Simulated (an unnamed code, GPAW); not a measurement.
## ethane-1,2-dithiol between two Cu chains: relaxation, then transmission at several levels

Wanted: T(E) of ethane-1,2-dithiol between two Cu chains at a relaxed geometry in two programs, beside the unrelaxed structure.

Main program and level: GPAW 26.7.0 and the unnamed code; unnamed-code plane waves; relaxation of the junction with the lead ends held, in the first sound run; inputs show where later runs differ.

This is a report of a sequence of runs, with most program output left out.

### 1. Starting point

The cell holds 20 atoms: 12 Cu, 2 S, 4 H and 2 C. Its edges and angles: a = 9.345 Å, b = 9.000 Å, c = 32.364 Å, α = 90.0°, β = 90.0°, γ = 90.0°. Regions: left lead, 6 atoms (6 Cu); channel, 8 atoms (2 S, 4 H and 2 C); right lead, 6 atoms (6 Cu). Vacuum lies along a and b. The structure is stacked along c, and the current runs across the ab planes.

### 2. Relaxation

Transmission follows bond lengths closely, so the atoms between the held lead ends are relaxed first, from a slightly shaken start that lets symmetry break.

input.yaml reads:

```yaml
crystal:
  lattice:
    - [9.3450254003, 0.0, 0.0]
    - [0.0, 9.0, 0.0]
    - [0.0, 0.0, 32.3637662188]
  atoms:
    - { symbol: Cu, position: [0.5, 0.5, 0.0355335653] }
    - { symbol: Cu, position: [0.5, 0.5, 0.1066006959] }
    - { symbol: Cu, position: [0.5, 0.5, 0.1776678265] }
    - { symbol: Cu, position: [0.5, 0.5, 0.248734957] }
    - { symbol: Cu, position: [0.4988453693, 0.5040122503, 0.3210969321] }
    - { symbol: Cu, position: [0.5010184111, 0.5013804473, 0.3904154239] }
    - { symbol: S, position: [0.3748018201, 0.4058101429, 0.4465577756] }
    - { symbol: H, position: [0.6552041589, 0.5154099353, 0.4822796159] }
    - { symbol: H, position: [0.4054920538, 0.6297485706, 0.4852004049] }
    - { symbol: C, position: [0.4204364846, 0.517510598, 0.4934310421] }
    - { symbol: C, position: [0.5753952364, 0.4836880633, 0.5052629484] }
    - { symbol: H, position: [0.5964039107, 0.3625697479, 0.5137247573] }
    - { symbol: H, position: [0.3546388708, 0.4758972435, 0.5165350612] }
    - { symbol: S, position: [0.6199402886, 0.5915765005, 0.5509270015] }
    - { symbol: Cu, position: [0.4992446907, 0.4999052411, 0.6092888495] }
    - { symbol: Cu, position: [0.4923326908, 0.5021547854, 0.6816781495] }
    - { symbol: Cu, position: [0.5, 0.5, 0.751265043] }
    - { symbol: Cu, position: [0.5, 0.5, 0.8223321735] }
    - { symbol: Cu, position: [0.5, 0.5, 0.8933993041] }
    - { symbol: Cu, position: [0.5, 0.5, 0.9644664347] }
kpoints:
  mp_grid: { grid: [1, 1, 3] }
hamiltonian:
  xc: pbe
scf:
  occupations: { method: fermi_dirac, width: 0.1 }
relax:
  f_tol: 0.03
  max_steps: 80
  constraints: [{ sites: [0, 1, 2, 3, 16, 17, 18, 19] }]
```

Command:

```console
$ dft run input.yaml --threads 4 --pin off --max-ram 8192MiB --backend cpu --events-out ev --progress --plain --runs-dir out
```

Elapsed: 7 min, on 4 threads of AMD EPYC 7R43, shared host; peak memory 3.6 GiB; 27 min of CPU time.

Step by step:

```
step  energy less that of the first step (eV)  largest force component (eV/Å)
   1                                   0.0000                          2.3826
   2                                  -0.5294                          0.9847
   3                                  -0.7320                          0.4879
   4                                  -0.8639                          0.1708
   5                                  -0.9377                          0.1816
   6                                  -1.0014                          0.1801
   7                                  -1.0743                          0.1699
   8                                  -1.1385                          0.1977
   9                                  -1.1918                          0.1111
  10                                  -1.2237                          0.1905
  11                                  -1.2567                          0.2110
  12                                  -1.2751                          0.3348
  13                                  -1.2961                          0.3047
  14                                  -1.3160                          0.2788
  15                                  -1.3248                          0.2137
  16                                  -1.3282                          0.1342
  17                                  -1.3298                          0.0271
  18                                  -1.3298                          0.0272
  19                                  -1.3301                          0.0256
```

The atoms that moved most (Å):

```
atom      dx      dy      dz  length
  S7   1.715   0.081  -0.268   1.737
 S14  -1.693  -0.048   0.352   1.730
  H8  -0.179  -0.430   1.382   1.458
 H13   0.063   0.521  -1.339   1.439
 H12  -1.086  -0.076   0.344   1.142
Cu16   0.933   0.584   0.163   1.113
  H9   1.045   0.156  -0.307   1.100
 Cu5  -0.872  -0.613  -0.252   1.095
```

Numbers from this step:

```
free energy         : -81849.5599 eV
smearing term TS    : 0.5393 eV
symmetry operations : 1
```

The relaxation lowered the energy of the cell by 1.33 eV.

### 3. Plane-wave reference (PBE)

A plane-wave run comes first: its basis does not favour the atoms, so it serves as the reference for the orbital bases.

This step: unnamed-code plane waves; Landauer transmission by layers, zero bias (unnamed code).

input.yaml reads:

```yaml
crystal:
  lattice:
    - [9.3450254003, 0.0, 0.0]
    - [0.0, 9.0, 0.0]
    - [0.0, 0.0, 32.3637662188]
  atoms:
    - { symbol: Cu, position: [0.5, 0.5, 0.0355335653] }
    - { symbol: Cu, position: [0.5, 0.5, 0.1066006959] }
    - { symbol: Cu, position: [0.5, 0.5, 0.1776678265] }
    - { symbol: Cu, position: [0.5, 0.5, 0.248734957] }
    - { symbol: Cu, position: [0.4055748075, 0.4358752304, 0.3132969829] }
    - { symbol: Cu, position: [0.51645912, 0.4860842793, 0.3768517966] }
    - { symbol: S, position: [0.5582992138, 0.4148640215, 0.4382915576] }
    - { symbol: H, position: [0.636023397, 0.4676522435, 0.5249790407] }
    - { symbol: H, position: [0.5173324361, 0.6471074581, 0.4757253542] }
    - { symbol: C, position: [0.4781103175, 0.5328066463, 0.478887763] }
    - { symbol: C, position: [0.5192934934, 0.4684862594, 0.5212158927] }
    - { symbol: H, position: [0.4802155928, 0.3541199838, 0.5243596832] }
    - { symbol: H, position: [0.3613711978, 0.5338090016, 0.475150972] }
    - { symbol: S, position: [0.4387581945, 0.5862611104, 0.561791685] }
    - { symbol: Cu, position: [0.482698027, 0.5148398638, 0.6231054249] }
    - { symbol: Cu, position: [0.5922124994, 0.5669953976, 0.6867064898] }
    - { symbol: Cu, position: [0.5, 0.5, 0.751265043] }
    - { symbol: Cu, position: [0.5, 0.5, 0.8223321735] }
    - { symbol: Cu, position: [0.5, 0.5, 0.8933993041] }
    - { symbol: Cu, position: [0.5, 0.5, 0.9644664347] }
kpoints:
  mp_grid: { grid: [1, 1, 3] }
hamiltonian:
  xc: pbe
scf:
  occupations: { method: fermi_dirac, width: 0.1 }
output:
  transmission:
    leads: [[0, 1]]
    e_range: [-2, 2]
    de: 0.025
    kmesh: [1, 1]
    reduced_basis: true
  write_potential: true
  write_density: true
  volumetric_format: npy
  elf: true
```

The job ended after 3.5 min (4 threads; peak memory 3.7 GiB; 10 min of CPU time).

Numbers from this step:

| Quantity | Value |
| --- | --- |
| free energy | -81849.5597 eV |
| smearing term TS | 0.5394 eV |
| lead level | 0 eV from the Fermi level |
| transmission at the Fermi level (one spin) | 0.003439 |
| open channels of the lead at the Fermi level (one spin) | 1 |
| step of the potential along the lead | 20.8 meV |
| offset of the lead | 0 Å |
| filling of the lead less its bulk value, in size | 138.5 meV |
| conductance | 0.03364 G₀ |

One spin. The transmission, zone mean by energy, zero at the Fermi level:

energy (eV), log10 transmission, zone mean and a bar from the least value:
```
   -2.000       -3.9 
   -1.800       -3.9 
   -1.650        0.0 ##############################
   -1.600       -0.8 ########################
   -1.400       -0.4 ###########################
   -1.325        0.0 ##############################
   -1.200       -1.3 ####################
   -1.000       -1.5 ##################
   -0.875       -0.4 ###########################
   -0.800       -0.5 ##########################
   -0.600       -0.7 #########################
   -0.400       -0.9 #######################
   -0.300        0.0 ##############################
   -0.200        0.0 ##############################
   -0.150        0.0 ##############################
    0.000       -2.5 ###########
    0.200       -2.2 #############
    0.400       -2.1 ##############
    0.600       -2.1 #############
    0.800       -2.2 #############
    1.000       -2.2 #############
    1.200       -2.2 #############
    1.400       -2.2 #############
    1.600       -2.1 ##############
    1.800       -2.0 ###############
    2.000       -1.8 ################
```

One spin. The open channels, zone mean by energy, zero at the Fermi level:

```
energy (eV)  open channels, zone mean
     -2.000                         1
     -1.900                         1
     -1.800                         3
     -1.700                         3
     -1.600                         3
     -1.500                         3
     -1.400                         3
     -1.300                         3
     -1.200                         3
     -1.100                         4
     -1.000                         4
     -0.900                         6
     -0.800                         6
     -0.700                         6
     -0.600                         6
     -0.500                         4
     -0.400                         4
     -0.300                         4
     -0.200                         3
     -0.100                         1
      0.000                         1
      0.100                         1
      0.200                         1
      0.300                         1
      0.400                         1
      0.500                         1
      0.600                         1
      0.700                         1
      0.800                         1
      0.900                         1
      1.000                         1
      1.100                         1
      1.200                         1
      1.300                         1
      1.400                         1
      1.500                         1
      1.600                         1
      1.700                         1
      1.800                         1
      1.900                         1
      2.000                         1
```

Crystal 0, spin -, k parallel (0, 0); distinct values, listed up to 1.5 1/Å. Table of Im kz of the slowest decaying states by energy, zero at the Fermi level:

```
energy (eV)  decay 1 (Å⁻¹)  decay 2 (Å⁻¹)  decay 3 (Å⁻¹)  decay 4 (Å⁻¹)
    -2.0000          0.337          0.337          0.672           1.11
    -1.7500          0.574           1.01           1.02           1.29
    -1.5000          0.446          0.888          0.889           1.27
    -1.2500          0.251          0.701          0.702           1.25
    -1.0000          0.319          0.320           1.22           1.23
    -0.7500           1.20           1.21           1.22           1.33
    -0.5000          0.386          0.386           1.18           1.19
    -0.2500          0.734          0.734           1.16           1.16
     0.0000          0.218          0.219          0.328          0.917
     0.2500          0.316          0.316          0.465           1.05
     0.5000          0.370          0.371          0.564           1.06
     0.7500          0.402          0.403          0.643           1.03
     1.0000          0.418          0.419          0.708          0.998
     1.2500          0.421          0.422          0.763          0.963
     1.5000          0.413          0.414          0.811          0.927
     1.7500          0.394          0.396          0.854          0.889
     2.0000          0.364          0.366          0.850          0.892
```

Crystal 0, spin -, k parallel (0, 0). The Re kz of states that move upwards by energy, zero at the Fermi level:

```
energy (eV)  channel 1 (Å⁻¹)  channel 2 (Å⁻¹)  channel 3 (Å⁻¹)  channel 4 (Å⁻¹)  channel 5 (Å⁻¹)  channel 6 (Å⁻¹)
     -2.000            0.572                -                -                -                -                -
     -1.800            -1.27            -1.27            0.617                -                -                -
     -1.600           -0.993           -0.993            0.662                -                -                -
     -1.400           -0.841           -0.840            0.708                -                -                -
     -1.200           -0.716           -0.716            0.758                -                -                -
     -1.000           -0.604           -0.604            0.280            0.814                -                -
     -0.800           -0.497           -0.496            0.437            0.592            0.592            0.882
     -0.600           -0.388           -0.387            0.547            0.970             1.15             1.15
     -0.400           -0.266           -0.266            0.630             1.10                -                -
     -0.200          -0.0751          -0.0738            0.694                -                -                -
      0.000            0.747                -                -                -                -                -
      0.200            0.790                -                -                -                -                -
      0.400            0.828                -                -                -                -                -
      0.600            0.863                -                -                -                -                -
      0.800            0.894                -                -                -                -                -
      1.000            0.924                -                -                -                -                -
      1.200            0.952                -                -                -                -                -
      1.400            0.979                -                -                -                -                -
      1.600             1.01                -                -                -                -                -
      1.800             1.03                -                -                -                -                -
      2.000             1.06                -                -                -                -                -
```

The electrostatic potential energy of an electron (with the applied field's), less the Fermi level, planar mean oscillates, so the rows of the table below give means over windows of 2.16 Å about each position, cut where the curve ends. Its first 14 maxima inside the range that stand out by 2 % of the span (Å: eV): 2.3: 4.93, 4.6: 4.91, 6.9: 4.88, 9.1: 4.69, 11.2: 4.67, 13.2: 4.94, 14.8: 4.36, 16.3: 4.71, 17.5: 4.36, 19.1: 4.93, 21.1: 4.68, 23.3: 4.69, 25.5: 4.88, 27.8: 4.91. Its first 14 minima: 1.2: 3.70, 3.5: 3.68, 5.8: 3.68, 8.1: 3.59, 10.1: 3.59, 12.2: 3.66, 14.2: 4.09, 15.4: 3.57, 17.0: 3.57, 18.1: 4.09, 20.1: 3.67, 22.3: 3.60, 24.3: 3.59, 26.6: 3.68.

Table of electrostatic potential energy of an electron (with the applied field's), less the Fermi level, planar mean by z; means over each step:

```
z (Å)  electrostatic potential energy of an electron (with the applied field's), less the Fermi level, planar mean (eV)
 1.08                                                                                                              4.30
 3.24                                                                                                              4.29
 5.40                                                                                                              4.29
 7.56                                                                                                              4.24
 9.72                                                                                                              4.14
11.88                                                                                                              4.20
14.04                                                                                                              4.40
16.20                                                                                                              4.07
18.36                                                                                                              4.41
20.52                                                                                                              4.19
22.68                                                                                                              4.14
24.84                                                                                                              4.25
27.00                                                                                                              4.30
29.16                                                                                                              4.29
31.32                                                                                                              4.25
```

The valence density, planar mean oscillates, so the rows of the table below give means over windows of 2.3 Å about each position, cut where the curve ends. Its maxima inside the range that stand out by 2 % of the span (Å: e/Å³): 1.2: 0.318, 3.5: 0.318, 5.8: 0.319, 8.1: 0.319, 10.1: 0.306, 12.2: 0.316, 15.4: 0.0702, 17.0: 0.0702, 20.1: 0.317, 22.3: 0.306, 24.3: 0.319, 26.6: 0.319, 28.9: 0.318, 31.2: 0.318. Its minima: 2.3: 0.0126, 4.6: 0.0124, 6.9: 0.0126, 9.1: 0.0154, 11.2: 0.0156, 13.1: 0.0220, 16.3: 0.0364, 19.3: 0.0221, 21.1: 0.0156, 23.3: 0.0154, 25.5: 0.0126, 27.8: 0.0124, 30.1: 0.0126.

Valence density, planar mean against z; means over each step:

z (Å), valence density, planar mean (e/Å³) and a bar from the least value:
```
     1.15      0.098 ###########################
     3.45      0.098 ###########################
     5.75      0.098 ###########################
     8.05      0.099 ###########################
    10.35      0.100 ############################
    12.65      0.104 ##############################
    14.95      0.052 
    17.25      0.052 
    19.55      0.104 ##############################
    21.85      0.102 #############################
    24.15      0.099 ###########################
    26.45      0.098 ###########################
    28.75      0.098 ###########################
    31.05      0.098 ###########################
```

ELF in the cb plane at fractional x = 0.500, with atoms of Cu and H and C within 0.2 Å of it. It is the smooth field of the valence electrons, not physical close to the nuclei.

Values, 13 rows by 16 columns, each cell a mean:
```
0.00 0.00 0.00 0.00 0.00 0.00 0.00 0.00 0.00 0.00 0.01 0.02 0.00 0.00 0.00 0.01
0.01 0.01 0.00 0.00 0.00 0.00 0.00 0.00 0.03 0.01 0.06 0.15 0.03 0.00 0.02 0.04
0.04 0.04 0.02 0.01 0.01 0.02 0.01 0.03 0.49 0.13 0.22 0.54 0.16 0.03 0.06 0.13
0.12 0.12 0.09 0.06 0.06 0.08 0.05 0.12 0.92 0.47 0.39 0.85 0.41 0.11 0.17 0.21
0.22 0.17 0.17 0.21 0.15 0.15 0.14 0.13 0.93 0.59 0.41 0.88 0.58 0.19 0.24 0.20
0.20 0.29 0.19 0.30 0.21 0.21 0.22 0.30 0.62 0.61 0.61 0.72 0.52 0.34 0.23 0.21
0.20 0.59 0.22 0.23 0.23 0.53 0.36 0.69 0.68 0.76 0.52 0.62 0.35 0.48 0.21 0.26
0.22 0.21 0.23 0.20 0.24 0.24 0.46 0.74 0.59 0.49 0.78 0.25 0.19 0.19 0.17 0.30
0.21 0.19 0.25 0.21 0.23 0.18 0.45 0.90 0.56 0.43 0.98 0.26 0.09 0.14 0.11 0.15
0.09 0.10 0.14 0.19 0.14 0.08 0.24 0.76 0.48 0.24 0.89 0.20 0.02 0.06 0.04 0.04
0.02 0.02 0.05 0.09 0.05 0.02 0.07 0.38 0.23 0.03 0.29 0.04 0.00 0.01 0.01 0.01
0.00 0.00 0.01 0.02 0.01 0.00 0.01 0.08 0.05 0.00 0.01 0.00 0.00 0.00 0.00 0.00
0.00 0.00 0.00 0.00 0.00 0.00 0.00 0.00 0.00 0.00 0.00 0.00 0.00 0.00 0.00 0.00
```
Columns run along c (16.0 Å, from fractional 0.21 to 0.70 of the cell), rows up along b (9.0 Å). Atoms in or near the plane, at fractional coordinates: Cu at (0.25, 0.50), Cu at (0.38, 0.49), H at (0.48, 0.65), C at (0.52, 0.47), H at (0.52, 0.35), Cu at (0.62, 0.51).

Electrostatic potential energy in the cb plane at fractional x = 0.500, with atoms of Cu and H and C within 0.2 Å of it. With pseudopotentials it is smooth inside the atoms' cores, unlike the true potential.

Ten even steps from '0' (-43 eV) to '9' (2 eV), each cell a mean:
```
99999999999999999999999999999999999999999999
99999999999999999999999999999999999999999999
99999999999999999999999999999999999999999999
99999999999999999999999999999999999999999999
99999999999999999999999999999999999999999999
99999999999999999999999999999999999999999999
99999999999999998999999999999999999999999999
99999999999999974799999888999999999999999999
99999999999999961589987436898889998889999999
99999987789999862378885114775347887688875679
99999841258999830047665225750004886678720038
98888600017887730043026667840003888888500017
87788600017743564461005889861005899999610027
87678731147510368883027999986458999999852268
88789986788621479997358999999889999999988889
99999999999865789998248999999999999999999999
99999999999999999999889999999999999999999999
99999999999999999999999999999999999999999999
99999999999999999999999999999999999999999999
99999999999999999999999999999999999999999999
99999999999999999999999999999999999999999999
99999999999999999999999999999999999999999999
99999999999999999999999999999999999999999999
99999999999999999999999999999999999999999999
```
Columns run along c (16.0 Å, from fractional 0.30 to 0.79 of the cell; values clipped at the 3rd and 97th percentile), rows up along b (9.0 Å). Atoms in or near the plane, at fractional coordinates: Cu at (0.38, 0.49), H at (0.48, 0.65), C at (0.52, 0.47), H at (0.52, 0.35), Cu at (0.62, 0.51), Cu at (0.75, 0.50).

(Part 1 of 3 ends here.)

[Logs are printed without paths, hosts, clocks, repeated set-up lines and the standing remarks that a program may print on its own settings, such as how far it seeks lower states.]

[Hosts, paths, dates, database ids (printed as entryN), source tags and the programs' standing remarks are cut or masked in the printed files.]
